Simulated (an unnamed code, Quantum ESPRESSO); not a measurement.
# stanene, 1 layer in an electric field, part 3 of 6

How does stanene, 1 layer respond to a gate-like field without added charge?

Quantum ESPRESSO 7.5; plane-wave DFT, PBE, GBRV ultrasoft pseudopotentials; geometry and cross-check by the unnamed code with PAW datasets.

So far. Step 3 (SCF with pw.x: no field): The run needed 13 iterations to bring the estimated error under 1e-09 Ry. Step 4 (Electrostatic potential): The vacuum is flat to 0.1 meV/Å, so its level is well defined. Inside the slab the curve depends on the local part of the pseudopotentials; only the vacuum level has a meaning of its own.

## Step 5: Band structure: no field

The density is frozen and the levels are solved along a path.

f0.bands.in reads:

```
&control
  prefix = 'f0.bands'
  outdir = './out'
  pseudo_dir = './pseudo'
  calculation = 'bands'
  tefield = .true.
  dipfield = .true.
/
&system
  ibrav = 0
  nat = 2
  ntyp = 1
  ecutwfc = 40
  ecutrho = 200
  occupations = 'smearing'
  smearing = 'fd'
  degauss = 0.004
  edir = 3
  emaxpos = 0.97
  eopreg = 0.04
  eamp = 0.0
  nbnd = 20
/
&electrons
  conv_thr = 1e-07
  mixing_beta = 0.4
  electron_maxstep = 120
  mixing_mode = 'local-TF'
/
ATOMIC_SPECIES
  Sn  118.7100  sn_pbe_v1.4.uspp.F.UPF
CELL_PARAMETERS angstrom
  4.67743023551428 0.00000000000000 -0.00000000000000
  -2.33871511775714 4.05077340838480 0.00000000000000
  -0.00000000000000 0.00000000000000 17.85000000000000
ATOMIC_POSITIONS crystal
  Sn  0.666666666667 0.333333333333 0.476100566483
  Sn  0.333333333333 0.666666666667 0.523899433517
K_POINTS crystal_b
4
  0.0000000000 0.0000000000 0.0000000000 14
  0.5000000000 0.0000000000 0.0000000000 14
  0.3333333333 0.3333333333 0.0000000000 14
  0.0000000000 0.0000000000 0.0000000000 1
```

Command:

```sh
> cp -r out/f0.save out/f0.bands.save
> cp out/f0.xml out/f0.bands.xml
> OMP_NUM_THREADS=1 mpirun -n 4 pw.x -nk 4 -in f0.bands.in > f0.bands.out
```

The log of the run:

```text
[banner, memory and clock lines left out]
Program PWSCF v.7.5 starts

          URL

     Presently no symmetry can be used with electric field

     Atomic positions and unit cell read from directory:
     ./out/f0.bands.save/

     G-vector sticks info

     bravais-lattice index     =            0
     lattice parameter (alat)  =       8.8391  a.u.
     unit-cell volume          =    2282.3387 (a.u.)^3
     number of atoms/cell      =            2
     number of atomic types    =            1
     number of electrons       =        28.00
     number of Kohn-Sham states=           20
     kinetic-energy cutoff     =      40.0000  Ry
     charge density cutoff     =     200.0000  Ry
     Exchange-correlation=  SLA  PW   PBX  PBC
                           (   1   4   3   4   0   0   0)

     celldm(1)=   8.839062  celldm(2)=   0.000000  celldm(3)=   0.000000
     celldm(4)=   0.000000  celldm(5)=   0.000000  celldm(6)=   0.000000

     crystal axes: (cart. coord. in units of alat)
               a(1) = (   1.000000   0.000000  -0.000000 )
               a(2) = (  -0.500000   0.866025   0.000000 )
               a(3) = (  -0.000000   0.000000   3.816198 )

     reciprocal axes: (cart. coord. in units 2 pi/alat)
               b(1) = (  1.000000  0.577350  0.000000 )
               b(2) = ( -0.000000  1.154701 -0.000000 )
               b(3) = (  0.000000  0.000000  0.262041 )

     PseudoPot. # 1 for Sn read from file:
     ./pseudo/sn_pbe_v1.4.uspp.F.UPF
     Pseudo is Ultrasoft + core correction, Zval = 14.0
     Generated by new atomic code, or converted to UPF format
     Using radial grid of  891 points,  6 beta functions with:
                l(1) =   0
                l(2) =   0
                l(3) =   1
                l(4) =   1
                l(5) =   2
                l(6) =   2
     Q(r) pseudized with  8 coefficients,  rinner =    1.350   1.350   1.350
                                                       1.350   1.350

     atomic species   valence    mass     pseudopotential
     Sn               14.00   118.71000     Sn( 1.00)

     No symmetry found

   Cartesian axes

     site n.     atom                  positions (alat units)
         1        Sn     tau(   1) = (   0.5000000   0.2886751   1.8168940  )
         2        Sn     tau(   2) = (  -0.0000000   0.5773503   1.9993040  )

     number of k points=    43  Fermi-Dirac smearing, width (Ry)=  0.0040
                       cart. coord. in units 2pi/alat
        k(    1) = (   0.0000000   0.0000000   0.0000000), wk =   0.0465116
        k(    2) = (   0.0357143   0.0206197   0.0000000), wk =   0.0465116
        k(    3) = (   0.0714286   0.0412393   0.0000000), wk =   0.0465116
        k(    4) = (   0.1071429   0.0618590   0.0000000), wk =   0.0465116
        k(    5) = (   0.1428571   0.0824786   0.0000000), wk =   0.0465116
        k(    6) = (   0.1785714   0.1030983   0.0000000), wk =   0.0465116
        k(    7) = (   0.2142857   0.1237179   0.0000000), wk =   0.0465116
        k(    8) = (   0.2500000   0.1443376   0.0000000), wk =   0.0465116
        k(    9) = (   0.2857143   0.1649572   0.0000000), wk =   0.0465116
        k(   10) = (   0.3214286   0.1855769   0.0000000), wk =   0.0465116
        k(   11) = (   0.3571429   0.2061965   0.0000000), wk =   0.0465116
        k(   12) = (   0.3928571   0.2268162   0.0000000), wk =   0.0465116
        k(   13) = (   0.4285714   0.2474358   0.0000000), wk =   0.0465116
        k(   14) = (   0.4642857   0.2680555   0.0000000), wk =   0.0465116
        k(   15) = (   0.5000000   0.2886751   0.0000000), wk =   0.0465116
        k(   16) = (   0.4880952   0.3092948   0.0000000), wk =   0.0465116
        k(   17) = (   0.4761905   0.3299144   0.0000000), wk =   0.0465116
        k(   18) = (   0.4642857   0.3505341   0.0000000), wk =   0.0465116
        k(   19) = (   0.4523810   0.3711537   0.0000000), wk =   0.0465116
        k(   20) = (   0.4404762   0.3917734   0.0000000), wk =   0.0465116
        k(   21) = (   0.4285714   0.4123930   0.0000000), wk =   0.0465116
        k(   22) = (   0.4166667   0.4330127   0.0000000), wk =   0.0465116
        k(   23) = (   0.4047619   0.4536324   0.0000000), wk =   0.0465116
        k(   24) = (   0.3928571   0.4742520   0.0000000), wk =   0.0465116
        k(   25) = (   0.3809524   0.4948717   0.0000000), wk =   0.0465116
        k(   26) = (   0.3690476   0.5154913   0.0000000), wk =   0.0465116
        k(   27) = (   0.3571429   0.5361110   0.0000000), wk =   0.0465116
        k(   28) = (   0.3452381   0.5567306   0.0000000), wk =   0.0465116
        k(   29) = (   0.3333333   0.5773503   0.0000000), wk =   0.0465116
        k(   30) = (   0.3095238   0.5361110   0.0000000), wk =   0.0465116
        k(   31) = (   0.2857143   0.4948717   0.0000000), wk =   0.0465116
        k(   32) = (   0.2619048   0.4536324   0.0000000), wk =   0.0465116
        k(   33) = (   0.2380952   0.4123930   0.0000000), wk =   0.0465116
        k(   34) = (   0.2142857   0.3711537   0.0000000), wk =   0.0465116
        k(   35) = (   0.1904762   0.3299144   0.0000000), wk =   0.0465116
        k(   36) = (   0.1666667   0.2886751   0.0000000), wk =   0.0465116
        k(   37) = (   0.1428571   0.2474358   0.0000000), wk =   0.0465116
        k(   38) = (   0.1190476   0.2061965   0.0000000), wk =   0.0465116
        k(   39) = (   0.0952381   0.1649572   0.0000000), wk =   0.0465116
        k(   40) = (   0.0714286   0.1237179   0.0000000), wk =   0.0465116
        k(   41) = (   0.0476190   0.0824786   0.0000000), wk =   0.0465116
        k(   42) = (   0.0238095   0.0412393   0.0000000), wk =   0.0465116
        k(   43) = (   0.0000000   0.0000000   0.0000000), wk =   0.0465116

     Dense  grid:   109051 G-vectors     FFT dimensions: (  40,  40, 160)

     Smooth grid:    77925 G-vectors     FFT dimensions: (  36,  36, 135)

     The potential is recalculated from file :
     ./out/f0.bands.save/charge-density

     negative rho (up, down):  6.335E-05 0.000E+00

     Adding external electric field

     Computed dipole along edir(3) :
        Dipole                0.0000 Ry au,          0.0000 Debye
        Dipole field          0.0000 Ry au,

        Potential amp.       -0.0000 Ry
        Total length         32.3823 bohr

     Starting wfcs are   18 randomized atomic wfcs +    2 random wfcs

     Band Structure Calculation
     Davidson diagonalization with overlap

     ethr =  3.57E-10,  avg # of iterations = 57.3

     End of band structure calculation

          k = 0.0000 0.0000 0.0000 (  9697 PWs)   bands (ev):

   -23.2234 -23.2234 -23.1439 -23.1439 -23.1284 -23.0631 -22.9151 -22.9151
[...]
-23.2441 -23.2331 -23.1945 -23.0990 -23.0960 -22.9882 -22.9852 -22.9691
   -22.8513 -22.8003  -9.8956  -7.5108  -3.2300  -3.0243  -1.0244  -0.2186
     2.4138   3.4695   3.5449   3.8200

          k = 0.4286 0.2474 0.0000 (  9756 PWs)   bands (ev):

   -23.2448 -23.2304 -23.1995 -23.0966 -23.0964 -22.9884 -22.9880 -22.9640
   -22.8540 -22.7979  -9.7265  -7.7692  -3.2831  -2.9219  -1.1504  -0.2845
     2.5538   3.5801   3.6096   4.0203

          k = 0.4643 0.2681 0.0000 (  9758 PWs)   bands (ev):

   -23.2452 -23.2280 -23.2033 -23.0967 -23.0952 -22.9904 -22.9885 -22.9598
   -22.8559 -22.7964  -9.5971  -7.9529  -3.3153  -2.8476  -1.2392  -0.3263
     2.6726   3.5975   3.6429   4.1150

          k = 0.5000 0.2887 0.0000 (  9748 PWs)   bands (ev):

   -23.2453 -23.2270 -23.2048 -23.0969 -23.0948 -22.9911 -22.9887 -22.9583
   -22.8566 -22.7959  -9.5465  -8.0217  -3.3261  -2.8200  -1.2717  -0.3406
     2.7226   3.5829   3.6531   4.1295

          k = 0.4881 0.3093 0.0000 (  9758 PWs)   bands (ev):

   -23.2459 -23.2267 -23.2049 -23.0962 -23.0947 -22.9913 -22.9888 -22.9583
   -22.8578 -22.7950  -9.5425  -8.0245  -3.3625  -2.7982  -1.2736  -0.3090
     2.7177   3.5863   3.6042   4.1751

          k = 0.4762 0.3299 0.0000 (  9756 PWs)   bands (ev):

   -23.2474 -23.2259 -23.2050 -23.0943 -23.0941 -22.9917 -22.9892 -22.9580
   -22.8611 -22.7925  -9.5303  -8.0330  -3.4557  -2.7465  -1.2793  -0.2166
     2.7010   3.4993   3.5964   4.2722

          k = 0.4643 0.3505 0.0000 (  9744 PWs)   bands (ev):

   -23.2495 -23.2249 -23.2052 -23.0937 -23.0907 -22.9925 -22.9899 -22.9576
   -22.8661 -22.7889  -9.5100  -8.0475  -3.5800  -2.6845  -1.2892  -0.0693
     2.6676   3.3897   3.6131   4.3751

          k = 0.4524 0.3712 0.0000 (  9746 PWs)   bands (ev):

   -23.2521 -23.2238 -23.2056 -23.0929 -23.0862 -22.9936 -22.9909 -22.9571
   -22.8721 -22.7847  -9.4816  -8.0685  -3.7183  -2.6208  -1.3039   0.1248
     2.6113   3.3020   3.6363   4.4658

          k = 0.4405 0.3918 0.0000 (  9759 PWs)   bands (ev):

   -23.2548 -23.2228 -23.2060 -23.0920 -23.0807 -22.9950 -22.9922 -22.9564
   -22.8789 -22.7804  -9.4451  -8.0967  -3.8603  -2.5574  -1.3240   0.3572
     2.5305   3.2471   3.6657   4.5366

          k = 0.4286 0.4124 0.0000 (  9761 PWs)   bands (ev):

   -23.2576 -23.2217 -23.2065 -23.0908 -23.0743 -22.9967 -22.9938 -22.9555
   -22.8859 -22.7761  -9.4005  -8.1327  -3.9987  -2.4937  -1.3503   0.6204
     2.4319   3.2236   3.7010   4.5716

          k = 0.4167 0.4330 0.0000 (  9763 PWs)   bands (ev):

   -23.2602 -23.2208 -23.2071 -23.0895 -23.0674 -22.9986 -22.9957 -22.9543
   -22.8930 -22.7720  -9.3478  -8.1773  -4.1286  -2.4285  -1.3837   0.9077
     2.3262   3.2235   3.7415   4.5319

          k = 0.4048 0.4536 0.0000 (  9763 PWs)   bands (ev):

   -23.2626 -23.2199 -23.2078 -23.0881 -23.0600 -23.0007 -22.9980 -22.9529
   -22.9001 -22.7684  -9.2870  -8.2311  -4.2460  -2.3605  -1.4252   1.2135
     2.2231   3.2381   3.7863   4.4142

          k = 0.3929 0.4743 0.0000 (  9781 PWs)   bands (ev):

   -23.2647 -23.2190 -23.2086 -23.0867 -23.0524 -23.0031 -23.0006 -22.9512
   -22.9069 -22.7652  -9.2182  -8.2947  -4.3480  -2.2890  -1.4753   1.5323
     2.1296   3.2586   3.8340   4.2638

          k = 0.3810 0.4949 0.0000 (  9779 PWs)   bands (ev):

   -23.2665 -23.2181 -23.2094 -23.0853 -23.0447 -23.0057 -23.0034 -22.9491
   -22.9134 -22.7626  -9.1414  -8.3682  -4.4327  -2.2133  -1.5347   1.8584
     2.0500   3.2747   3.8821   4.1131

          k = 0.3690 0.5155 0.0000 (  9789 PWs)   bands (ev):

   -23.2678 -23.2172 -23.2104 -23.0840 -23.0373 -23.0085 -23.0064 -22.9465
   -22.9195 -22.7605  -9.0565  -8.4515  -4.4988  -2.1329  -1.6034   1.9871
     2.1844   3.2700   3.9266   3.9867

          k = 0.3571 0.5361 0.0000 (  9781 PWs)   bands (ev):

   -23.2688 -23.2162 -23.2115 -23.0829 -23.0302 -23.0114 -23.0095 -22.9434
   -22.9251 -22.7590  -8.9638  -8.5443  -4.5457  -2.0476  -1.6814   1.9422
     2.4987   3.2232   3.9101   3.9600

          k = 0.3452 0.5567 0.0000 (  9787 PWs)   bands (ev):

   -23.2694 -23.2151 -23.2126 -23.0822 -23.0239 -23.0142 -23.0124 -22.9396
   -22.9304 -22.7581  -8.8631  -8.6457  -4.5735  -1.9573  -1.7679   1.9156
     2.7797   3.1243   3.8954   3.9674

          k = 0.3333 0.5774 0.0000 (  9783 PWs)   bands (ev):

   -23.2696 -23.2138 -23.2138 -23.0819 -23.0205 -23.0149 -23.0149 -22.9353
   -22.9353 -22.7578  -8.7547  -8.7547  -4.5826  -1.8621  -1.8621   1.9070
     2.9863   2.9864   3.9309   3.9309

          k = 0.3095 0.5361 0.0000 (  9761 PWs)   bands (ev):

   -23.2689 -23.2166 -23.2109 -23.0832 -23.0261 -23.0182 -23.0064 -22.9441
   -22.9246 -22.7590  -8.9903  -8.5146  -4.5482  -2.0685  -1.6575   1.9375
     2.6638   3.0232   3.7950   4.0863

          k = 0.2857 0.4949 0.0000 (  9785 PWs)   bands (ev):

   -23.2668 -23.2197 -23.2073 -23.0871 -23.0338 -23.0183 -22.9988 -22.9520
   -22.9122 -22.7623  -9.2404  -8.2444  -4.4513  -2.2894  -1.4357   1.9993
     2.3578   2.7632   3.5870   4.2816

          k = 0.2619 0.4536 0.0000 (  9795 PWs)   bands (ev):

   -23.2638 -23.2230 -23.2027 -23.0930 -23.0421 -23.0159 -22.9928 -22.9593
   -22.8989 -22.7677  -9.4947  -7.9455  -4.3018  -2.5135  -1.2004   1.8874
     2.2842   2.4523   3.3503   4.1492

          k = 0.2381 0.4124 0.0000 (  9793 PWs)   bands (ev):

   -23.2600 -23.2263 -23.1972 -23.0995 -23.0508 -23.0122 -22.9874 -22.9657
   -22.8860 -22.7747  -9.7445  -7.6199  -4.1093  -2.7302  -0.9567   1.5994
     2.1512   2.4377   3.1239   3.8473

          k = 0.2143 0.3712 0.0000 (  9771 PWs)   bands (ev):

   -23.2557 -23.2294 -23.1910 -23.1060 -23.0599 -23.0097 -22.9821 -22.9700
   -22.8743 -22.7829  -9.9830  -7.2705  -3.8830  -2.9303  -0.7121   1.3026
     1.8766   2.6309   2.9265   3.5712

          k = 0.1905 0.3299 0.0000 (  9745 PWs)   bands (ev):

   -23.2512 -23.2319 -23.1843 -23.1119 -23.0692 -23.0109 -22.9761 -22.9701
   -22.8645 -22.7921 -10.2051  -6.9022  -3.6321  -3.1046  -0.4761   1.0166
     1.6368   2.7669   2.8014   3.3387

          k = 0.1667 0.2887 0.0000 (  9755 PWs)   bands (ev):

   -23.2466 -23.2336 -23.1774 -23.1172 -23.0786 -23.0167 -22.9693 -22.9656
   -22.8570 -22.8020 -10.4069  -6.5227  -3.3662  -3.2429  -0.2611   0.7405
     1.4384   2.6478   2.8572   3.1747

          k = 0.1429 0.2474 0.0000 (  9733 PWs)   bands (ev):

   -23.2420 -23.2342 -23.1707 -23.1220 -23.0879 -23.0252 -22.9613 -22.9581
   -22.8519 -22.8120 -10.5858  -6.1445  -3.3316  -3.0960  -0.0805   0.4675
     1.2892   2.5634   2.7602   3.0057

          k = 0.1190 0.2062 0.0000 (  9711 PWs)   bands (ev):

   -23.2374 -23.2336 -23.1644 -23.1266 -23.0969 -23.0347 -22.9523 -22.9493
   -22.8493 -22.8222 -10.7396  -5.7878  -3.3514  -2.8340   0.0536   0.1851
     1.1982   2.4990   2.6207   2.6819

          k = 0.0952 0.1650 0.0000 (  9711 PWs)   bands (ev):

   -23.2331 -23.2319 -23.1588 -23.1312 -23.1056 -23.0439 -22.9426 -22.9401
   -22.8490 -22.8320 -10.8670  -5.4810  -3.2763  -2.5940  -0.1251   0.1359
     1.1718   2.2700   2.4397   2.4955

          k = 0.0714 0.1237 0.0000 (  9727 PWs)   bands (ev):

   -23.2293 -23.2293 -23.1537 -23.1356 -23.1136 -23.0519 -22.9329 -22.9312
   -22.8506 -22.8413 -10.9670  -5.2516  -3.0839  -2.3904  -0.4822   0.1737
     1.2055   1.8908   2.3820   2.3932

          k = 0.0476 0.0825 0.0000 (  9727 PWs)   bands (ev):

   -23.2265 -23.2262 -23.1493 -23.1397 -23.1206 -23.0580 -22.9240 -22.9232
   -22.8534 -22.8493 -11.0388  -5.1078  -2.7760  -2.2359  -0.8925   0.1838
     1.2771   1.6060   2.3190   2.3321

          k = 0.0238 0.0412 0.0000 (  9717 PWs)   bands (ev):

   -23.2243 -23.2242 -23.1456 -23.1428 -23.1261 -23.0618 -22.9176 -22.9173
   -22.8562 -22.8552 -11.0821  -5.0346  -2.3916  -2.1398  -1.3320   0.1831
     1.3495   1.4362   2.2742   2.2976

          k = 0.0000 0.0000 0.0000 (  9697 PWs)   bands (ev):

   -23.2234 -23.2234 -23.1439 -23.1439 -23.1284 -23.0631 -22.9151 -22.9151
   -22.8574 -22.8574 -11.0965  -5.0128  -2.1073  -2.1073  -1.6336   0.1818
     1.3804   1.3804   2.2592   2.2850

     XML data file, pseudopotentials, collected wavefunctions

```

Numbers from this step:

* gap by band count: 1.23e-5 eV

Band numbers count within the set of bands kept for display. Electronic bands along the path, in eV, zero at the Fermi level; # counts the bands kept:

```csv
point,#1,#2,#3,#4,#5,#6,#7,#8
Γ,-9.23,-3.15,-0.25,-0.25,0.23,2.04,3.24,3.24
halfway,-8.71,-4.33,-1.52,-0.97,1.42,1.96,3.79,4.62
M,-7.68,-6.16,-1.46,-0.96,0.59,1.52,4.58,5.44
halfway,-7.49,-6.32,-2.27,-0.57,0.48,2.77,4.19,5.09
K,-6.89,-6.89,-2.72,0.00,0.00,3.77,4.85,4.85
halfway,-8.55,-4.66,-1.50,-1.38,1.60,2.60,3.30,4.51
Γ,-9.23,-3.15,-0.25,-0.25,0.23,2.04,3.24,3.24
```

The electronic bands as a text plot (rows in eV, shown from -8.0 to 4.1 only):

```
    3.9 |**   ***  *****            ***************      **** ***
    3.4 |**********                  *         *********     ****
    2.9 |                          **              *    *****
    2.4 |                        **                 ****
    1.9 |*****************     **                     ***********
    1.4 |    **********   *****                  *****     **
    0.9 |  **          ******                 ***            *
    0.4 |**                  ***********  ****                ***
   -0.2 |****                         ******                 ****
   -0.7 | *********            *******      *****        **** **
   -1.2 |    ***   ************                  *************
   -1.7 |       *****     *******                  ******
   -2.2 |                        ****          ****
   -2.7 |                            **********
   -3.2 |*****                                             ******
   -3.7 |     ***                                       ***
   -4.2 |        ***                                  **
   -4.7 |           *                               **
   -5.2 |            ***                         ***
   -5.7 |               ***                    **
   -6.2 |                  ***********      ***
   -6.7 |                             ******
   -7.2 |                          ****** ****
   -7.7 |                 *********           ***
         Γ                   M           K                      Γ
```

By band count these two levels touch or overlap: there is no gap, and they are no band edges.

(Part 3 of 6 ends here.)

[Logs are printed without paths, hosts, clocks, repeated set-up lines and the standing remarks that a program may print on its own settings, such as how far it seeks lower states.]

[Hosts, paths, dates, database ids (printed as entryN), source tags and the programs' standing remarks are cut or masked in the printed files.]

[Maps of the electrostatic potential energy from the unnamed code leave out the sawtooth potential of an applied field or a dipole correction, so their vacuum need not be flat; planar profiles and work functions include it.]
